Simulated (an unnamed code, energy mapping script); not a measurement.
# LaGdBr2O2 monolayer: energy mapping under LDA+U (4.5 eV)

Aim: the exchange couplings of LaGdBr2O2 monolayer from the energies of a few collinear orders, and the ordering temperature that they give.

Method: LDA with U = 4.5 eV on Gd f, ortho-atomic projectors; plane waves, U on orthogonalised atomic orbitals unless named otherwise, collinear spin, no spin–orbit coupling, in the unnamed code.

## 1. Set-up

The cell holds 6 atoms: 1 La, 1 Gd, 2 Br and 2 O. Its edges and angles: a = 4.035 Å, b = 4.035 Å, c = 20.621 Å, α = 90.0°, β = 90.0°, γ = 90.0°. It derives from LaGdBr2O2. one layer cut from the bulk crystal, unrelaxed, 15 A of vacuum. Vacuum lies along c.

As a file:

```cif
data_structure
_symmetry_space_group_name_H-M 'P 1'
_symmetry_Int_Tables_number 1
_cell_length_a 4.0346
_cell_length_b 4.0346
_cell_length_c 20.6206
_cell_angle_alpha 90.000
_cell_angle_beta 90.000
_cell_angle_gamma 90.000
_cell_volume 335.67
loop_
_atom_site_label
_atom_site_type_symbol
_atom_site_fract_x
_atom_site_fract_y
_atom_site_fract_z
_atom_site_occupancy
La1 La 0.00000 0.00000 0.44147 1
Gd2 Gd 0.50000 0.50000 0.55709 1
Br3 Br 0.50000 0.50000 0.36372 1
O4 O 0.50000 0.00000 0.50274 1
O5 O 0.00000 0.50000 0.50274 1
Br6 Br 0.00000 0.00000 0.63628 1
```

The cell comes from a database of computed structures, and need not be the one that the compound takes in experiment.

The U corrects the self-interaction that lets semilocal functionals spread d and f electrons too far. Its value here is typed, not computed.

## 2. A run to fix the orbital filling

A corrected shell can settle in several orbital fillings. One parallel run, with an occupation width a fifth wider than the orders use, therefore is to supply the occupation matrices. All orders start from them.

Contents of input.yaml:

```yaml
crystal:
  lattice:
    - [4.034636, 0.0, 0.0]
    - [0.0, 4.034636, 0.0]
    - [0.0, 0.0, 20.620559]
  atoms:
    - { symbol: La, position: [0.0, 0.0, 0.44147] }
    - { symbol: Gd, position: [0.5, 0.5, 0.557087], spin: 7.0 }
    - { symbol: Br, position: [0.5, 0.5, 0.363715] }
    - { symbol: O, position: [0.5, 0.0, 0.502741] }
    - { symbol: O, position: [0.0, 0.5, 0.502741] }
    - { symbol: Br, position: [0.0, 0.0, 0.636285] }
magnetization:
  spin_polarized: true
kpoints:
  mp_grid: { grid: [7, 7, 1] }
hamiltonian:
  xc: lda
  hubbard:
    sites: [{ species: Gd, l: f, u_eff: 4.5 }]
    projectors: ortho-atomic
scf:
  occupations: { method: fermi_dirac, width: 0.06 }
output:
  eigenvalues: true
```

Launch:

```
> dft run input.yaml --threads 4 --pin off --max-ram 8192MiB --backend cpu --events-out ev --progress --plain --runs-dir out
```

Numbers of over 12 decimals in the logs are rounded to 6 here.

Output:

```text
Engine: dft, aarch64-unknown-linux-gnu
Pseudopotentials: kind: paw
Pseudopotential: La, paw, valence charge 11, recommended cutoff 420 eV (normal), La.paw
Pseudopotential: Gd, paw, valence charge 18, recommended cutoff 420 eV (normal), Gd.paw
Pseudopotential: Br, paw, valence charge 7, recommended cutoff 420 eV (normal), Br.paw
Pseudopotential: O, paw, valence charge 6, recommended cutoff 420 eV (normal), O.paw
Functional definition: SPW92
  exchange = slater_x
  correlation = pw_c
Crystal: 6 atoms, lattice volume = 335.667 Å³
Basis set: ecut = 420 eV, 6573 PW (Γ)
Bands: 38, of which v1, the nominal top of the filled ones, is band 28 counted from 1 (27 counted from 0)
Symmetry: 8 space group operations
Space group: P4mm (ITA 99), of the structure as read, at distance tolerance 6.9e-5 Å
Magnetic group: BNS 99.163 (UNI 823), of the structure as read, at distance tolerance 6.9e-5 Å
k-points: 10 of 49
Non-local potential: La, projectors of the file, l = 0: 3, l = 1: 2, l = 2: 2, l = 3: 3
Non-local potential: Gd, projectors of the file, l = 0: 3, l = 1: 2, l = 2: 2, l = 3: 3
Non-local potential: Br, projectors of the file, l = 0: 2, l = 1: 2, l = 2: 2
Non-local potential: O, projectors of the file, l = 0: 2, l = 1: 2, l = 2: 1
PAW form: soft (Blöchl's): semilocal exchange-correlation on the pseudo side does not see the compensation charge
PAW frozen core: La, regenerated for the run's functional, and the local potential with it (the file was generated under x = pbe(κ = 0.804, μ = 0.219515), c = pbe(β = 0.066725))
PAW frozen core: Gd, regenerated for the run's functional, and the local potential with it (the file was generated under x = pbe(κ = 0.804, μ = 0.219515), c = pbe(β = 0.066725))
PAW frozen core: Br, regenerated for the run's functional, and the local potential with it (the file was generated under x = pbe(κ = 0.804, μ = 0.219515), c = pbe(β = 0.066725))
PAW frozen core: O, regenerated for the run's functional, and the local potential with it (the file was generated under x = pbe(κ = 0.804, μ = 0.219515), c = pbe(β = 0.066725))
PAW one-centre angular grid: La, 590 points (default); XC on 64 Gauss nodes
PAW one-centre angular grid: Gd, 590 points (default); XC on 64 Gauss nodes
PAW one-centre angular grid: Br, 110 points (default); XC on 64 Gauss nodes
PAW one-centre angular grid: O, 110 points (default); XC on 64 Gauss nodes
Initial density: superposition of atomic densities (neutral atoms: chi_scale 0, normalization atom)
Starting moments: Σ|m| = 7 μB on 1 of 6 sites
Initial wavefunctions: pseudopotential atomic-orbital guess
Functional: x = slater, c = lda
[...]
SCF iter   8: F=—  HF=-21713.488289 eV  |F-HF|=—  |Δ(HF+E_count)|=   1.98e-6  Δρ=8.59e-6 (↑8.59e-6 ↓7.74e-6)  dr2=7.68e-7  dr2_m=2.54e-8  M=7.000 μB ∫|m|=7.103 μB  β_m=0.68  ethr=2.22e-8  ⟨swp⟩=2.5  Hψ=1350  notcnv=0  defer=57
SCF iter   9: F=—  HF=-21713.488290 eV  |F-HF|=—  |Δ(HF+E_count)|=   2.97e-7  Δρ=3.01e-6 (↑3.01e-6 ↓2.43e-6)  dr2=1.04e-7  dr2_m=4.63e-9  M=7.000 μB ∫|m|=7.103 μB  β_m=0.75  ethr=1.40e-9  ⟨swp⟩=2.2  Hψ=1285  notcnv=0  defer=57
iter 10 did not close the SCF: its close was put off for the exchange–correlation potential of the local minority spin (scf_convergence_deferred on its scf_iter line)
SCF iter  10: F=-21713.488290 eV  HF=-21713.488290 eV  |F-HF|=4.81e-9  |Δ(HF+E_count)|=   2.80e-8  Δρ=6.56e-7 (↑5.13e-7 ↓6.56e-7)  dr2=6.62e-9  dr2_m=2.99e-10  M=7.000 μB ∫|m|=7.103 μB  β_m=0.74  ethr=1.82e-10  ⟨swp⟩=13.6  Hψ=4155  notcnv=0
SCF iter  11: F=-21713.488290 eV  HF=-21713.488290 eV  |F-HF|=5.09e-11  |Δ(HF+E_count)|=  7.64e-10  Δρ=2.05e-7 (↑1.57e-7 ↓2.05e-7)  dr2=2.09e-10  dr2_m=4.48e-11  M=7.000 μB ∫|m|=7.103 μB  ethr=1.20e-11  ⟨swp⟩=1.4  Hψ=2115  notcnv=0
SCF 1 converged in 11 iterations: F = -21713.488290 eV  dr2 = 2.09e-10
[...]
SCF converged after 11 iterations
Magnetization: 7.0000 μB (31.0000 up, 24.0000 down)
Absolute magnetization: 7.1029 μB (∫|ρ↑−ρ↓|, with the PAW one-centre terms)
Spin contamination: 0.0077 ħ² per cell (⟨S²⟩ above its minimum at these occupations)
Per-site moments (μB) at R_I (Å): [(0.00024369, 0.981876), (6.850144, 0.951921), (0.000233474, 1.349946), (-0.014419, 0.951921), (-0.014419, 0.951921), (-0.013835, 1.356001)]
Free energy (F): -21713.488290 eV
Harris-Foulkes:  -21713.488290 eV  (|F-HF|=5.09e-11)
Internal energy: -21713.488290 eV  (E = F + TS)
E sigma→0 (E₀):  -21713.488290 eV
Fermi energy:    0.140786 eV
--- Per-component energies (eV) ---
  E_band       = -624.500523
  E_kinetic    = 1210.125549
  E_local      = -33070.478278  (includes V_loc(G=0)·N_el)
  E_nonlocal   = 636.964404
  E_hartree    = 15842.823245
  E_xc         = -1038.475493
  E_vxc        = -797.780657  (∫ρ·V_xc dr)
  E_hubbard    = 0.176660  (on-site DFT+U / exact-exchange correction)
  E_vhub       = -15.536490  (the Hubbard potential's part of the band-sum identity)
  E_paw        = -16105.060744  (= ΣΔE_a)
  E_vpaw       = -273.446639  (= ΣTr[D̂ρ^β])
  E_aug_tail   = 0.004952  (compensation charges beyond the density's cutoff)
  E_ewald      = 10808.222800
  E_core_change = 2.208615  (= ΣΔE_core)
  E_smearing   = -0.000000  (= −TS)
  E_closure    = -0.000000  (closes the sum)
  Σ components = -21713.488290   (vs F -21713.488290, Δ=0.00e0)
--- Band table (eV; the first three rows and the last of 20) ---
  k-point 0 ↑: bands = [... 24 lower, -3.0537, -3.0537, -2.3258, -2.3258, -1.9725, -1.8574, -1.8574, 1.9975, ... 6 higher]
  k-point 1 ↑: bands = [... 24 lower, -3.1655, -2.9406, -2.6059, -2.3976, -2.1379, -1.9234, -1.8880, 2.1853, ... 6 higher]
  k-point 2 ↑: bands = [... 24 lower, -3.4284, -3.3078, -2.8851, -2.5479, -2.1817, -1.9715, -1.9344, 2.4547, ... 6 higher]
  k-point 9 ↓: bands = [... 24 lower, 2.6033, 2.6306, 2.6330, 2.6954, 2.6959, 2.7481, 2.8138, 2.8545, ... 6 higher]
Occupation matrices written to <dir>
```

It took 12 s on 4 threads of Arm Neoverse V1, shared host; peak memory 0.78 GiB; 44 s of CPU time.

This step gave:

```yaml
final_state: ferromagnetic
electrons_in_the_corrected_shells: 7.062 e
largest_moment: 6.85 μB
```

## 3. Parallel start in cell A (12 atoms)

The parallel order is the zero of energy for this cell and mesh.

Contents of input.yaml:

```yaml
crystal:
  lattice:
    - [4.034636, 0.0, 0.0]
    - [0.0, 8.069272, 0.0]
    - [0.0, 0.0, 20.620559]
  atoms:
    - { symbol: La, position: [0.0, 0.0, 0.44147] }
    - { symbol: La, position: [0.0, 0.5, 0.44147] }
    - { symbol: Gd, position: [0.5, 0.25, 0.557087], spin: 7.0 }
    - { symbol: Gd, position: [0.5, 0.75, 0.557087], spin: 7.0 }
    - { symbol: Br, position: [0.5, 0.25, 0.363715] }
    - { symbol: Br, position: [0.5, 0.75, 0.363715] }
    - { symbol: O, position: [0.5, 0.0, 0.502741] }
    - { symbol: O, position: [0.5, 0.5, 0.502741] }
    - { symbol: O, position: [0.0, 0.25, 0.502741] }
    - { symbol: O, position: [0.0, 0.75, 0.502741] }
    - { symbol: Br, position: [0.0, 0.0, 0.636285] }
    - { symbol: Br, position: [0.0, 0.5, 0.636285] }
magnetization:
  spin_polarized: true
kpoints:
  mp_grid: { grid: [7, 4, 1] }
hamiltonian:
  xc: lda
  hubbard:
    sites:
      - { species: Gd, l: f, u_eff: 4.5 }
      - { site: 2, l: f, u_eff: 4.5, starting_ns: [{ spin: up, occupation_matrix: gd2_major }, { spin: down, occupation_matrix: gd2_minor }] }
      - { site: 3, l: f, u_eff: 4.5, starting_ns: [{ spin: up, occupation_matrix: gd2_major }, { spin: down, occupation_matrix: gd2_minor }] }
    projectors: ortho-atomic
    occupation_matrices:
      gd2_major:
        matrix:
          - [0.999, 0.0, 0.0, 0.0, 0.0, 0.0, 0.0]
          - [0.0, 0.999, 0.0, 0.0, 0.0, 0.0, 0.0]
          - [0.0, 0.0, 0.999, 0.0, 0.0, 0.0, 0.0]
          - [0.0, 0.0, 0.0, 0.998, 0.0, 0.0, 0.0]
          - [0.0, 0.0, 0.0, 0.0, 0.999, 0.0, 0.0]
          - [0.0, 0.0, 0.0, 0.0, 0.0, 0.999, 0.0]
          - [0.0, 0.0, 0.0, 0.0, 0.0, 0.0, 0.999]
      gd2_minor:
        matrix:
          - [0.008, 0.0, 0.0, 0.0, 0.0, 0.0, 0.0]
          - [0.0, 0.006, 0.0, 0.0, 0.0, -0.002, 0.0]
          - [0.0, 0.0, 0.006, 0.0, 0.0, 0.0, 0.002]
          - [0.0, 0.0, 0.0, 0.018, 0.0, 0.0, 0.0]
          - [0.0, 0.0, 0.0, 0.0, 0.01, 0.0, 0.0]
          - [0.0, -0.002, 0.0, 0.0, 0.0, 0.012, 0.0]
          - [0.0, 0.0, 0.002, 0.0, 0.0, 0.0, 0.012]
scf:
  occupations: { method: fermi_dirac, width: 0.05 }
output:
  eigenvalues: true
```

Output:

```text
[...]
Crystal: 12 atoms, lattice volume = 671.335 Å³
Basis set: ecut = 420 eV, 13119 PW (Γ)
Bands: 75, of which v1, the nominal top of the filled ones, is band 55 counted from 1 (54 counted from 0)
Symmetry: 8 space group operations
[...]
k-points: 12 of 28
[...]
Starting moments: Σ|m| = 14 μB on 2 of 12 sites
[...]
SCF iter   1: F=—  HF=-43439.562120 eV  |F-HF|=—  |Δ(HF+E_count)|=         —  Δρ=3.89e-2 (↑3.31e-2 ↓3.89e-2)  dr2=4.67e1  dr2_m=8.15e-1  M=14.000 μB ∫|m|=14.139 μB  β_m=1.00  ethr=3.10e-3  ⟨swp⟩=10.0  Hψ=8707  notcnv=0
[...]
SCF iter   4: F=—  HF=-43426.960289 eV  |F-HF|=—  |Δ(HF+E_count)|=   3.23e-1  Δρ=1.88e-3 (↑1.88e-3 ↓1.77e-3)  dr2=1.17e-1  dr2_m=2.53e-4  M=14.000 μB ∫|m|=14.211 μB  β_m=0.30  ethr=9.03e-4  ⟨swp⟩=7.7  Hψ=5076  notcnv=0  defer=236
[...]
spin-set hold released at iteration 4 (site moments contracting): the magnetisation degrees of freedom join the quasi-Newton model from the next iteration; the mixer history was flushed
SCF iter   5: F=—  HF=-43426.958942 eV  |F-HF|=—  |Δ(HF+E_count)|=   1.35e-3  Δρ=1.11e-3 (↑1.11e-3 ↓1.10e-3)  dr2=2.31e-2  dr2_m=1.99e-4  M=14.000 μB ∫|m|=14.209 μB  β_m=0.54  ethr=1.06e-4  ⟨swp⟩=5.0  Hψ=3164  notcnv=0  defer=239
[...]
SCF iter  14: F=-43426.976634 eV  HF=-43426.976634 eV  |F-HF|=3.02e-8  |Δ(HF+E_count)|=   6.83e-9  Δρ=1.12e-6 (↑1.12e-6 ↓1.10e-6)  dr2=3.17e-8  dr2_m=5.25e-12  M=14.000 μB ∫|m|=14.206 μB  ethr=3.27e-12  ⟨swp⟩=1.8  Hψ=5560  notcnv=0
SCF 1 converged in 14 iterations: F = -43426.976634 eV  dr2 = 3.17e-8
[...]
SCF converged after 14 iterations
an eigenvalue changed by more than its tolerance at an iteration that met the thresholds in force, so the SCF went on 2 times, its first undamped step at iteration 13: the last check found none over its tolerance
Magnetization: 14.0000 μB (62.0000 up, 48.0000 down)
Absolute magnetization: 14.2058 μB (∫|ρ↑−ρ↓|, with the PAW one-centre terms)
[...]
Per-site moments (μB) at R_I (Å): [(0.000243913, 0.981876), (0.000243913, 0.981876), (6.850144, 0.951921), (6.850144, 0.951921), (0.000233346, 1.349946), (0.000233346, 1.349946), (-0.014421, 0.951921), (-0.014421, 0.951921), (-0.014420, 0.951921), (-0.014420, 0.951921), (-0.013836, 1.356001), (-0.013836, 1.356001)]
Free energy (F): -43426.976634 eV
[...]
Internal energy: -43426.976634 eV  (E = F + TS)
E sigma→0 (E₀):  -43426.976634 eV
Fermi energy:    0.126876 eV
[...]
--- Specified on-site occupations, and those of the state reported ---
  electrons in the specified blocks: 14.1280 specified, 14.1243 found
  site 3 (l=f) ↓: largest change of an orbital's occupation 0.0005; electrons 0.0720 specified, 0.0708 found; spectral distance 0.0009
[...]
site 2 (l=f) ↑: largest change of an orbital's occupation 0.0003; electrons 6.9920 specified, 6.9914 found; spectral distance 0.0005
[...]
--- Band table (eV; the first three rows and the last of 24) ---
  k-point 0 ↑: bands = [... 51 lower, -2.7636, -2.7153, -2.6610, -2.4491, -2.3258, -2.3258, -2.2253, -1.9725, ... 16 higher]
  k-point 1 ↑: bands = [... 51 lower, -2.9210, -2.8331, -2.6218, -2.5644, -2.3817, -2.2287, -2.0950, -2.0779, ... 16 higher]
  k-point 2 ↑: bands = [... 51 lower, -3.2714, -2.8473, -2.8473, -2.5107, -2.5107, -2.1921, -2.1921, -1.9472, ... 16 higher]
  k-point 11 ↓: bands = [... 51 lower, 2.6166, 2.6236, 2.6236, 2.6720, 2.6720, 2.7077, 2.7077, 2.7229, ... 16 higher]
Occupation matrices written to <dir>
```

Elapsed: 76 s, on 4 threads; peak memory 2.1 GiB.

Spin moment in the sphere by atom:

```
atom  spin moment in the sphere (μB)
 La1                            0.00
 La2                            0.00
 Gd3                            6.85
 Gd4                            6.85
 Br5                            0.00
 Br6                            0.00
  O7                           -0.01
  O8                           -0.01
  O9                           -0.01
 O10                           -0.01
Br11                           -0.01
Br12                           -0.01
```

The run ends ferromagnetic.

## 4. Order 2: compensated +−, cell A of 12 atoms

This order reverses 2 of the 4 neighbours at 4.04 Å and 4 of the 4 neighbours at 5.71 Å, counted for an average magnetic atom.

Edit input.yaml of step 3 so:

```diff
@@ -9,3 +9,3 @@
     - { symbol: Gd, position: [0.5, 0.25, 0.557087], spin: 7.0 }
-    - { symbol: Gd, position: [0.5, 0.75, 0.557087], spin: 7.0 }
+    - { symbol: Gd, position: [0.5, 0.75, 0.557087], spin: -7.0 }
     - { symbol: Br, position: [0.5, 0.25, 0.363715] }
@@ -28,3 +28,3 @@
       - { site: 2, l: f, u_eff: 4.5, starting_ns: [{ spin: up, occupation_matrix: gd2_major }, { spin: down, occupation_matrix: gd2_minor }] }
-      - { site: 3, l: f, u_eff: 4.5, starting_ns: [{ spin: up, occupation_matrix: gd2_major }, { spin: down, occupation_matrix: gd2_minor }] }
+      - { site: 3, l: f, u_eff: 4.5, starting_ns: [{ spin: up, occupation_matrix: gd2_minor }, { spin: down, occupation_matrix: gd2_major }] }
     projectors: ortho-atomic
```

Output:

```text
[...]
Crystal: 12 atoms, lattice volume = 671.335 Å³
Basis set: ecut = 420 eV, 13119 PW (Γ)
Bands: 75, of which v1, the nominal top of the filled ones, is band 55 counted from 1 (54 counted from 0)
Symmetry: 4 space group operations
[...]
k-points: 12 of 28
[...]
Starting moments: Σ|m| = 14 μB on 2 of 12 sites
Starting magnetic order: antiferromagnet; a translation exchanges its spin sublattices: spin-degenerate at every k-point
[...]
SCF iter   1: F=—  HF=-43439.551720 eV  |F-HF|=—  |Δ(HF+E_count)|=         —  Δρ=3.61e-2 (↑3.61e-2 ↓3.61e-2)  dr2=4.67e1  dr2_m=8.12e-1  M=0.000 μB ∫|m|=14.122 μB  β_m=1.00  ethr=3.10e-3  ⟨swp⟩=10.2  Hψ=4377  notcnv=0
[...]
SCF iter  14: F=-43426.977562 eV  HF=-43426.977562 eV  |F-HF|=3.33e-8  |Δ(HF+E_count)|=   7.90e-9  Δρ=1.15e-6 (↑1.15e-6 ↓1.15e-6)  dr2=3.41e-8  dr2_m=3.71e-11  M=0.000 μB ∫|m|=14.187 μB  ethr=3.86e-12  ⟨swp⟩=2.0  Hψ=2912  notcnv=0
SCF 1 converged in 14 iterations: F = -43426.977562 eV  dr2 = 3.41e-8
[...]
SCF converged after 14 iterations
[...]
Magnetization: 0.0000 μB (55.0000 up, 55.0000 down)
Absolute magnetization: 14.1881 μB (∫|ρ↑−ρ↓|, with the PAW one-centre terms)
[...]
Per-site moments (μB) at R_I (Å): [(3.629519056345997e-16, 0.981876), (-2.2152160984978215e-16, 0.981876), (6.850721, 0.951921), (-6.850721, 0.951921), (0.000504248, 1.349946), (-0.000504248, 1.349946), (-3.688575830729192e-17, 0.951921), (-1.0050446421930296e-16, 0.951921), (-0.014386, 0.951921), (0.014386, 0.951921), (1.9250895883581785e-16, 1.356001), (-4.090482296156395e-16, 1.356001)]
Free energy (F): -43426.977562 eV
[...]
Internal energy: -43426.977562 eV  (E = F + TS)
E sigma→0 (E₀):  -43426.977562 eV
Fermi energy:    0.126219 eV
[...]
--- Specified on-site occupations, and those of the state reported ---
  electrons in the specified blocks: 14.1280 specified, 14.1244 found
[...]
--- Band table (eV; the first three rows and the last of 24) ---
  k-point 0 ↑: bands = [... 51 lower, -2.0007, -1.9931, -1.8650, -1.8641, 2.0039, 2.4251, 2.5100, 2.5209, ... 16 higher]
  k-point 1 ↑: bands = [... 51 lower, -2.0835, -1.9831, -1.9455, -1.8887, 2.1508, 2.5011, 2.5434, 2.6051, ... 16 higher]
  k-point 2 ↑: bands = [... 51 lower, -1.9785, -1.9550, -1.9495, -1.9214, 2.3935, 2.3936, 2.5761, 2.6440, ... 16 higher]
  k-point 11 ↓: bands = [... 51 lower, -2.4335, -2.3435, -2.0475, -2.0161, 2.5970, 2.6001, 2.6251, 2.6507, ... 16 higher]
Occupation matrices written to <dir>
```

Run time: 42 s. Hardware: 4 threads; peak memory 2 GiB.

Spin moment in the sphere by atom:

```
atom  spin moment in the sphere (μB)
 La1                            0.00
 La2                            0.00
 Gd3                            6.85
 Gd4                           -6.85
 Br5                            0.00
 Br6                            0.00
  O7                            0.00
  O8                            0.00
  O9                           -0.01
 O10                            0.01
Br11                            0.00
Br12                            0.00
```

The run ends antiferromagnetic, 0.46 meV a magnetic atom below the parallel order of its cell.

(Continued in part 2 of 3.)

[Logs and program files are shortened in this print: banners, set-up blocks, solver, clock and traceback lines can be left out without a mark of their own.]

[Logs are printed without paths, hosts, clocks, repeated set-up lines and the standing remarks that a program may print on its own settings, such as how far it seeks lower states.]

[Hosts, paths, dates, database ids (printed as entryN), source tags and the programs' standing remarks are cut or masked in the printed files.]

[Where a cell is said to come from a database of computed structures, the database is the Materials Project.]
